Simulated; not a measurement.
**CaMn5S6 (Ca on 17 % of the Mn sites, one arrangement): unfolded bands**

Aim: the bands of CaMn5S6 (Ca on 17 % of the Mn sites, one arrangement) unfolded onto the small cell's zone, to see what the second element does to them.

Calculated with an electronic-structure code; DFT, PBE, plane-wave PAW, default files, scalar-relativistic.

The structure was built from a prototype and need not be the compound's stable phase.

In doubt: warnings of the run leave room for a lower electronic state, so energies may not be the lowest and differences between runs may mislead.

**1. The starting structure**

Symmetry: C2/m, No. 12, monoclinic system. The conventional cell has a = 6.453 Å, b = 11.176 Å, c = 6.453 Å, α = 90.00°, β = 109.47°, γ = 90.00°. Nearest to Mn lie 6 S at 2.53 to 2.66 Å. Nearest to Mn lie 6 S at 2.61 to 2.64 Å. Ca has 6 S at 2.76 to 2.77 Å nearest. Nearest to Mn lie 6 S at 2.50 to 2.65 Å. Nearest to S lie 5 Mn at 2.53 to 2.66 Å and 1 Ca at 2.76 Å. S has 5 Mn at 2.50 to 2.64 Å and 1 Ca at 2.77 Å nearest. It derives from MnS. How the cell was made: substitutional alloy; site: Mn; solute: Ca; fraction 0.1667; sites picked by the rule 'random', which a small cell need not show; lattice typed at the start. Farther neighbours and most contacts between anions are not listed.

**2. Effective bands**

The supercell folds the bands of 6 small cells together. Projecting each state on the small cell's wave vectors undoes that and gives the initial-state part of what angle-resolved photoemission maps, without matrix elements.

The input, input.yaml:

```yaml
crystal:
  lattice:
    - [2.6343125, -2.6343125, -5.268625]
    - [2.6343125, 5.268625, 2.6343125]
    - [2.6343125, -2.6343125, 5.268625]
  atoms:
    - { symbol: Mn, position: [0.6685273963, 0.3370547926, 0.0], spin: 4.0 }
    - { symbol: Mn, position: [0.5004348999, 0.0008697998, 0.5], spin: 4.0 }
    - { symbol: Ca, position: [0.8333333333, 0.6666666667, 0.5] }
    - { symbol: Mn, position: [-0.0018607296, -0.0037214593, 0.0], spin: 4.0 }
    - { symbol: Mn, position: [0.3333333333, 0.6666666667, 0.0], spin: 4.0 }
    - { symbol: Mn, position: [0.1662317667, 0.3324635335, 0.5], spin: 4.0 }
    - { symbol: S, position: [0.7464984807, 0.0174705873, 0.242592587] }
    - { symbol: S, position: [0.5693215122, 0.6666666667, 0.7619505536] }
    - { symbol: S, position: [0.920168186, 0.315862746, 0.757407413] }
    - { symbol: S, position: [0.0973451545, 0.6666666667, 0.2380494464] }
    - { symbol: S, position: [0.39569456, 0.315862746, 0.242592587] }
    - { symbol: S, position: [0.2709721067, 0.0174705873, 0.757407413] }
magnetization:
  spin_polarized: true
kpoints:
  mp_grid: { grid: [4, 4, 4] }
scf:
  occupations: { method: fermi_dirac, width: 0.02 }
  n_extra_bands: 12
hamiltonian:
  xc: pbe
  pseudopotentials: { kind: paw }
output:
  forces: true
  stress: true
  efg: { contact_densities: true }
  dos:
    projected: true
    de: 0.05
    e_range: [-30, 12]
    method: { smearing: { sigma: 0.1, scheme: gaussian } }
  eigenstates:
    kpoints:
      - [0.0, 0.0, 0.0]
      - [-0.05, 0.1, -0.05]
      - [-0.1, 0.2, -0.1]
      - [-0.15, 0.3, -0.15]
      - [-0.2, 0.4, -0.2]
      - [-0.25, 0.5, -0.25]
      # [... 33 more points ...]
      - [-0.375, 0.125, -0.375]
      - [-0.4375, 0.0625, -0.4375]
    e_range: [-12.0, 8.0]
    unfold: { supercell_matrix: [[-2, 0, 1], [1, 0, 1], [0, 2, -1]] }
  write_density: true
  write_potential: true
  elf: true
  volumetric_format: npy
```

The run is started by

```sh
$ dft run input.yaml --threads 4 --pin off --max-ram 12288MiB --backend cpu --events-out ev --progress --plain --runs-dir out
```

Numbers of over 12 decimals in the logs are rounded to 6 here.

The program printed:

```text
Warning: the band count 73 (scf.n_extra_bands) hosts the net moment |M| = 20.0000 μB (N_el = 121) but caps the reachable moment at 2·n_bands − N_el = 25.0000 μB, below the 85 bands that the automatic rule leaves for it — a moment growing past the seed, or the majority channel's smearing tail, pins there with fewer empty majority states than that count leaves; raise or omit scf.n_extra_bands unless the cap is intended
scf.n_extra_bands = 12 over 61 filled bands (N_el = 121.0): the run solves 73 bands
Engine: dft, x86_64-unknown-linux-gnu
Pseudopotentials: kind: paw
Pseudopotential: Mn, paw, valence charge 15, recommended cutoff 420 eV (normal), Mn.paw
Pseudopotential: Ca, paw, valence charge 10, recommended cutoff 420 eV (normal), Ca.paw
Pseudopotential: S, paw, valence charge 6, recommended cutoff 420 eV (normal), S.paw
Functional definition: PBE
  parameter kappa = 0.804
  parameter beta = 0.066725
  exchange = pbe_x(kappa = kappa, mu = beta*pi^2/3)
  correlation = pbe_c(beta = beta)
Crystal: 12 atoms, lattice volume = 219.373 Å³
Basis set: ecut = 420 eV, 4303 PW (Γ), exchange–correlation on 90×90×90 points (8 copies of the dense FFT grid, shifted against one another)
Bands: 73, of which v1, the nominal top of the filled ones, is band 61 counted from 1 (60 counted from 0)
Symmetry: 4 space group operations
Space group: C2/m (ITA 12), of the structure as read, at distance tolerance 6.0e-5 Å
Magnetic group: BNS 12.58 (UNI 65), of the structure as read, at distance tolerance 6.0e-5 Å
k-points: 24 of 64
Non-local potential: Mn, projectors of the file, l = 0: 3, l = 1: 2, l = 2: 3, l = 3: 1
Non-local potential: Ca, projectors of the file, l = 0: 3, l = 1: 2, l = 2: 2
Non-local potential: S, projectors of the file, l = 0: 2, l = 1: 2, l = 2: 2
PAW form: soft (Blöchl's): semilocal exchange-correlation on the pseudo side does not see the compensation charge
PAW one-centre angular grid: Mn, 590 points (default); XC on 64 Gauss nodes
PAW one-centre angular grid: Ca, 110 points (default); XC on 64 Gauss nodes
PAW one-centre angular grid: S, 110 points (default); XC on 64 Gauss nodes
Initial density: superposition of atomic densities (chi_scale 0.1, normalization cell, long waves kept (reshape's long-wave potential 0.02 eV rms))
Starting moments: Σ|m| = 20 μB on 5 of 12 sites
Initial wavefunctions: pseudopotential atomic-orbital guess
Functional: x = pbe(κ = 0.804, μ = 0.219515), c = pbe(β = 0.066725)
SCF iter   1: F=—  HF=-26732.397310 eV  |F-HF|=—  |Δ(HF+E_count)|=         —  Δρ=8.13e-2 (↑8.13e-2 ↓2.24e-2)  dr2=1.24e1  dr2_m=4.29e0  M=23.809 μB ∫|m|=23.809 μB  β_m=0.30  ethr=3.10e-3  ⟨swp⟩=6.9  Hψ=15228  notcnv=0
Mixer restart at iter 1: flushing history
preconditioner: auto → Kerker (q_TF=auto, 2.471 Å⁻¹)  [metal: Δε(μ)=0.002 eV  Ē_g=6.043 eV  σ=0.020 eV  W_gap=0.02  n_scr=58 (ndim 8)  ℏωp=21.4 eV  f_vac=0.000  D(μ)=6.88/eV (n_scr^D=52)]
spin=Collinear: Kerker preconditioning applied to the charge; magnetization (m = ρ↑ − ρ↓) channel mixes plain (no charge-response kernel on spin).
SCF iter   2: F=—  HF=-26732.072220 eV  |F-HF|=—  |Δ(HF+E_count)|=   3.25e-1  Δρ=4.42e-2 (↑4.42e-2 ↓1.80e-2)  dr2=4.22e0  dr2_m=1.56e0  M=23.778 μB ∫|m|=23.778 μB  β_m=0.47  ethr=3.10e-3  ⟨swp⟩=3.0  Hψ=7641  notcnv=0  defer=40
SCF iter   3: F=—  HF=-26732.177685 eV  |F-HF|=—  |Δ(HF+E_count)|=   1.05e-1  Δρ=9.44e-3 (↑9.44e-3 ↓6.81e-3)  dr2=5.85e-1  dr2_m=6.82e-2  M=23.867 μB ∫|m|=23.868 μB  β_m=0.60  ethr=3.10e-3  ⟨swp⟩=2.7  Hψ=6591  notcnv=0  defer=39
SCF iter   4: F=—  HF=-26732.119766 eV  |F-HF|=—  |Δ(HF+E_count)|=   5.79e-2  Δρ=3.37e-3 (↑3.37e-3 ↓2.35e-3)  dr2=9.29e-2  dr2_m=2.84e-3  M=23.997 μB ∫|m|=23.997 μB  β_m=0.80  ethr=4.84e-4  ⟨swp⟩=2.8  Hψ=6977  notcnv=0  defer=39
SCF iter   5: F=—  HF=-26732.114429 eV  |F-HF|=—  |Δ(HF+E_count)|=         —  Δρ=9.55e-4 (↑9.55e-4 ↓6.62e-4)  dr2=5.84e-3  dr2_m=2.69e-4  M=24.079 μB ∫|m|=24.079 μB  β_m=0.80  ethr=7.68e-5  ⟨swp⟩=2.7  Hψ=6038  notcnv=0  defer=39
Mixer restart at iter 5: flushing history
SCF iter   6: F=—  HF=-26732.115689 eV  |F-HF|=—  |Δ(HF+E_count)|=   1.26e-3  Δρ=6.88e-4 (↑6.88e-4 ↓4.04e-4)  dr2=2.34e-3  dr2_m=1.43e-4  M=24.054 μB ∫|m|=24.055 μB  β_m=0.74  ethr=4.83e-6  ⟨swp⟩=2.4  Hψ=7143  notcnv=0  defer=39
SCF iter   7: F=—  HF=-26732.116010 eV  |F-HF|=—  |Δ(HF+E_count)|=   3.21e-4  Δρ=3.08e-4 (↑3.08e-4 ↓3.08e-4)  dr2=9.43e-4  dr2_m=6.08e-5  M=24.045 μB ∫|m|=24.045 μB  β_m=0.83  ethr=1.93e-6  ⟨swp⟩=2.2  Hψ=6712  notcnv=0  defer=39
SCF iter   8: F=—  HF=-26732.116269 eV  |F-HF|=—  |Δ(HF+E_count)|=   2.59e-4  Δρ=1.43e-4 (↑1.43e-4 ↓1.23e-4)  dr2=1.92e-4  dr2_m=1.61e-5  M=24.034 μB ∫|m|=24.034 μB  β_m=0.92  ethr=7.80e-7  ⟨swp⟩=2.0  Hψ=5520  notcnv=0  defer=39
SCF iter   9: F=—  HF=-26732.116278 eV  |F-HF|=—  |Δ(HF+E_count)|=   8.91e-6  Δρ=6.70e-5 (↑6.63e-5 ↓6.70e-5)  dr2=3.71e-5  dr2_m=5.89e-6  M=24.035 μB ∫|m|=24.035 μB  β_m=0.89  ethr=1.59e-7  ⟨swp⟩=2.0  Hψ=5023  notcnv=0  defer=39
SCF iter  10: F=—  HF=-26732.116273 eV  |F-HF|=—  |Δ(HF+E_count)|=   4.47e-6  Δρ=3.64e-5 (↑2.55e-5 ↓3.64e-5)  dr2=8.27e-6  dr2_m=7.14e-7  M=24.033 μB ∫|m|=24.033 μB  β_m=0.95  ethr=3.06e-8  ⟨swp⟩=2.0  Hψ=4966  notcnv=0  defer=39
SCF iter  11: F=—  HF=-26732.116274 eV  |F-HF|=—  |Δ(HF+E_count)|=   7.27e-7  Δρ=2.86e-5 (↑2.86e-5 ↓9.51e-6)  dr2=1.85e-6  dr2_m=3.61e-7  M=24.034 μB ∫|m|=24.034 μB  β_m=0.80  ethr=6.84e-9  ⟨swp⟩=2.0  Hψ=5886  notcnv=0  defer=39
SCF iter  12: F=—  HF=-26732.116273 eV  |F-HF|=—  |Δ(HF+E_count)|=   6.39e-7  Δρ=3.43e-6 (↑3.43e-6 ↓2.34e-6)  dr2=6.47e-8  dr2_m=3.69e-9  M=24.034 μB ∫|m|=24.034 μB  β_m=0.90  ethr=1.53e-9  ⟨swp⟩=2.0  Hψ=6110  notcnv=0  defer=39
SCF iter  13: F=-26732.116273 eV  HF=-26732.116273 eV  |F-HF|=3.84e-8  |Δ(HF+E_count)|=   3.70e-8  Δρ=3.20e-6 (↑3.20e-6 ↓1.59e-6)  dr2=4.55e-8  dr2_m=2.02e-9  M=24.034 μB ∫|m|=24.034 μB  ethr=5.35e-11  ⟨swp⟩=8.0  Hψ=23338  notcnv=0
SCF 1 converged in 13 iterations: F = -26732.116273 eV  dr2 = 4.55e-8
  greatest PAW one-centre occupation: 1.003 electrons in one spin orbital (limit 2), on the Mn atom at site 4 (counted from 0), in its partial waves of l = 1
WARN: an SCF from ferrimagnetic starting moments (4.32, -4.32, 0.00, 4.32, 4.32, -4.32, 0.00, 0.00, 0.00, 0.00, 0.00, 0.00 Bohr magnetons, atom by atom) was not made, by what the run has read of turns of its moments that order reads lower: the deck asks for what bars it, or types moments that do (magnetization.spin_polarized, in the input reference, names some of the keys), or the run goes by scf.lower_state_search: light, the default, which as a rule tries one only behind a close that has lost an order of both signs, or on which an open d or half-filled 4f shell of a PAW file has lost a moment that was set nearer to Hund's than to what is left; [rest of the remark cut]
NSCF: frozen V_eff on 41 k-points
SCF converged after 13 iterations
Magnetization: 24.0340 μB (72.5170 up, 48.4830 down)
Absolute magnetization: 24.0342 μB (∫|ρ↑−ρ↓|, with the PAW one-centre terms)
Spin contamination: 0.1392 ħ² per cell (⟨S²⟩ above its minimum at these occupations)
Per-site moments (μB) at R_I (Å): [(4.199027, 1.042950), (4.249118, 1.077261), (0.032309, 1.136548), (4.199027, 1.042950), (4.176384, 1.030235), (4.249118, 1.077261), (0.144869, 1.042950), (0.134485, 1.030235), (0.144869, 1.042950), (0.134485, 1.030235), (0.144869, 1.042950), (0.144869, 1.042950)]
Free energy (F): -26732.116273 eV
Harris-Foulkes:  -26732.116273 eV  (|F-HF|=3.84e-8)
Internal energy: -26732.108880 eV  (E = F + TS)
E sigma→0 (E₀):  -26732.112577 eV
Entropy (-TS):   -0.007393 eV (-0.616 meV/atom)
Fermi energy:    9.913654 eV
--- Per-component energies (eV) ---
  E_band       = -1621.456990
  E_kinetic    = 2418.088587
  E_local      = -13385.364559  (includes V_loc(G=0)·N_el)
  E_nonlocal   = 1496.916472
  E_hartree    = 5449.200345
  E_xc         = -1276.742676
  E_vxc        = -1407.801184  (∫ρ·V_xc dr)
  E_paw        = -10996.308939  (= ΣΔE_a)
  E_vpaw       = -1641.723169  (= ΣTr[D̂ρ^β])
  E_aug_tail   = -0.000044  (compensation charges beyond the density's cutoff)
  E_ewald      = -10437.898066
  E_smearing   = -0.007393  (= −TS)
  E_closure    = 0.000000  (closes the sum)
  Σ components = -26732.116273   (vs F -26732.116273, Δ=0.00e0)
--- Forces (eV/Å), atoms counted from 1 ---
  atom   1  Mn     0.01592247     0.01592247    -0.00000000
  atom   2  Mn     0.01982688     0.01982688    -0.00000000
  atom   3  Ca     0.00000000     0.00000000     0.00000000
  atom   4  Mn    -0.01592247    -0.01592247     0.00000000
  atom   5  Mn    -0.00000000     0.00000000     0.00000000
  atom   6  Mn    -0.01982688    -0.01982688     0.00000000
  atom   7  S      0.01899583    -0.05647884    -0.00187346
  atom   8  S      0.01960200    -0.01960200    -0.12090383
  atom   9  S     -0.01899583     0.05647884     0.00187346
  atom  10  S     -0.01960200     0.01960200     0.12090383
  atom  11  S      0.05647884    -0.01899583    -0.00187346
  atom  12  S     -0.05647884     0.01899583     0.00187346
  max |Σ_I F_I| component: 1.39e-17 eV/Å
--- Stress (GPa, compression-positive) ---
       -0.589011       0.038446      -0.021129
        0.038446      -0.589011       0.021129
       -0.021129       0.021129      -0.361494
  P = ⅓ Tr σ = -0.5132 GPa (-5.132 kbar)
--- PAW observables at the nuclei: V_zz in 10²¹ V/m², potentials from the cell's mean, atoms counted from 1 ---
  atom   1  Mn V_zz =    +1.950551   η = 0.0341   by run symmetry: allowed
            electrostatic potential = -3028.579328 V   contact ρ = 87781.863914 e/Å³   contact ρ_s (e/Å³): all electrons -1.392678, valence +7.541133
  atom   2  Mn V_zz =    -0.453184   η = 0.2347   by run symmetry: allowed
            electrostatic potential = -3028.444286 V   contact ρ = 87782.050527 e/Å³   contact ρ_s (e/Å³): all electrons -0.941650, valence +7.980588
  atom   3  Ca V_zz =    +0.305000   η = 0.6212   by run symmetry: allowed
            electrostatic potential = -2216.268835 V   contact ρ = 41253.763139 e/Å³   contact ρ_s (e/Å³): all electrons +0.706658, valence +0.733297
  atom   4  Mn V_zz =    +1.950551   η = 0.0341   by run symmetry: allowed
            electrostatic potential = -3028.579328 V   contact ρ = 87781.863914 e/Å³   contact ρ_s (e/Å³): all electrons -1.392678, valence +7.541133
  atom   5  Mn V_zz =    -4.050297   η = 0.0942   by run symmetry: allowed
            electrostatic potential = -3028.577296 V   contact ρ = 87782.171051 e/Å³   contact ρ_s (e/Å³): all electrons -1.310675, valence +7.612244
  atom   6  Mn V_zz =    -0.453184   η = 0.2347   by run symmetry: allowed
            electrostatic potential = -3028.444286 V   contact ρ = 87782.050527 e/Å³   contact ρ_s (e/Å³): all electrons -0.941650, valence +7.980588
  atom   7  S  V_zz =    -2.937370   η = 0.1209   by run symmetry: allowed
            electrostatic potential = -1635.229245 V   contact ρ = 19766.422332 e/Å³   contact ρ_s (e/Å³): all electrons +2.697659, valence +2.700400
  atom   8  S  V_zz =    -3.005616   η = 0.4392   by run symmetry: allowed
            electrostatic potential = -1635.156933 V   contact ρ = 19766.304511 e/Å³   contact ρ_s (e/Å³): all electrons +2.635083, valence +2.636605
  atom   9  S  V_zz =    -2.937370   η = 0.1209   by run symmetry: allowed
            electrostatic potential = -1635.229245 V   contact ρ = 19766.422332 e/Å³   contact ρ_s (e/Å³): all electrons +2.697659, valence +2.700400
  atom  10  S  V_zz =    -3.005616   η = 0.4392   by run symmetry: allowed
            electrostatic potential = -1635.156933 V   contact ρ = 19766.304511 e/Å³   contact ρ_s (e/Å³): all electrons +2.635083, valence +2.636605
  atom  11  S  V_zz =    -2.937370   η = 0.1209   by run symmetry: allowed
            electrostatic potential = -1635.229245 V   contact ρ = 19766.422332 e/Å³   contact ρ_s (e/Å³): all electrons +2.697659, valence +2.700400
  atom  12  S  V_zz =    -2.937370   η = 0.1209   by run symmetry: allowed
            electrostatic potential = -1635.229245 V   contact ρ = 19766.422332 e/Å³   contact ρ_s (e/Å³): all electrons +2.697659, valence +2.700400
--- Band table (eV; the first three rows and the last of 48) ---
  k-point 0 ↑: bands = [... 57 lower, 7.3268, 7.3454, 7.4597, 7.5213, 7.5283, 7.6439, 8.0333, 8.0976, ... 8 higher]
  k-point 1 ↑: bands = [... 57 lower, 7.2691, 7.3366, 7.4127, 7.4712, 7.4987, 7.5424, 7.9469, 8.0281, ... 8 higher]
  k-point 2 ↑: bands = [... 57 lower, 7.1777, 7.3215, 7.3929, 7.4186, 7.4404, 7.4629, 7.8681, 7.9954, ... 8 higher]
  k-point 23 ↓: bands = [... 57 lower, 11.1181, 11.2483, 11.2860, 11.3171, 11.4098, 11.4264, 11.4482, 11.5070, ... 8 higher]
```

The job ended after 20 s (4 threads of Intel Xeon 6975P-C (Granite Rapids), shared host; peak memory 1.3 GiB).

This step gave:

* free energy: -26732.1163 eV
* energy at zero smearing: -26732.1126 eV
* smearing term TS: 0.007393 eV
* Fermi energy: 9.914 eV
* magnetization: 24.03 μB
* absolute magnetization: 24.03 μB
* symmetry operations: 4
* pressure: -0.5132 GPa
* zero of energy: Fermi level
* share of occupied states in no projected shell: 0.0129 of the occupied states in the window
* DOS at the Fermi level: 5.275 states/eV/cell

A(k,E), total, spin up over k along the path and E. Zero: Fermi level.

Ten even steps from '_' (0.00 eV⁻¹) to '@' (4.09 eV⁻¹), each cell a mean:
```
____....__________....______..::..__..==::______::....______
::::::....______........____....--::++::________......______
@@%%####==::....::--::..::----==**%%--__________..::::::::..
::::::::++##++======++**++==----::::--::::--------==****++==
##++==----==##%%####****++++++==**##++++****++++******##%%%%
##@@@@%%####%%##==::......::--%%@@##@@++::..........____::##
__..::::----::----::..____..----..__..==::..__________..----
....::....__....--------==++--::......--==++--------::::==..
____..::________..--------..::________..::::========****..__
______..--::::----====::..::..__________..________::::------
__________........__..::::..____________....____..::______..
__________________________________________::::::::__________
____________________________________________....____________
____________________________________________________________
____________________________________________________________
____________________________________________________________
____________________________________________________________
____________________________________________________________
____________________________________________________________
____________________________________________________________
____________________________________________________________
____________________________________________________________
```
Columns: k along the path (Å⁻¹) from 0 to 5.35 (not evenly spaced); rows upwards: E (eV) from -11.7 to -0.665.

A(k,E), total, spin dn over k along the path and E. Zero: Fermi level.

Ten even steps from '0' (0.00 eV⁻¹) to '9' (3.37 eV⁻¹), each cell a mean:
```
000000110000000000000000000001
720000000000000026100000000000
784000000000000397910000000000
035731000000003620372000000000
001267763211145100126532100026
002001234333341200031367531253
001200001111312000010001334420
000210000233111000001000026400
000033112453220000002000022321
000001332112200000000200120023
000000000000000000000133200000
000000000000000000000000000000
000000000000000000000000000000
000000000000000000000000000000
000000000000000000000000000000
000000000000000000000000000000
000000000000000000000000000000
000000000000000000000000000000
000000000000000000000000000000
000000000000000000000000000000
000000000000000000000000000000
000000000000000000000000000000
```
Columns: k along the path (Å⁻¹) from 0 to 5.35 (not evenly spaced); rows upwards: E (eV) from -11.7 to -0.665.

(Part 1 of 3 ends here.)

[Logs are printed without paths, hosts, clocks, repeated set-up lines and the standing remarks that a program may print on its own settings, such as how far it seeks lower states.]

[Hosts, paths, dates, database ids (printed as entryN), source tags and the programs' standing remarks are cut or masked in the printed files.]

[Maps of the electrostatic potential energy from the program leave out the sawtooth potential of an applied field or a dipole correction, so their vacuum need not be flat; work functions include it.]
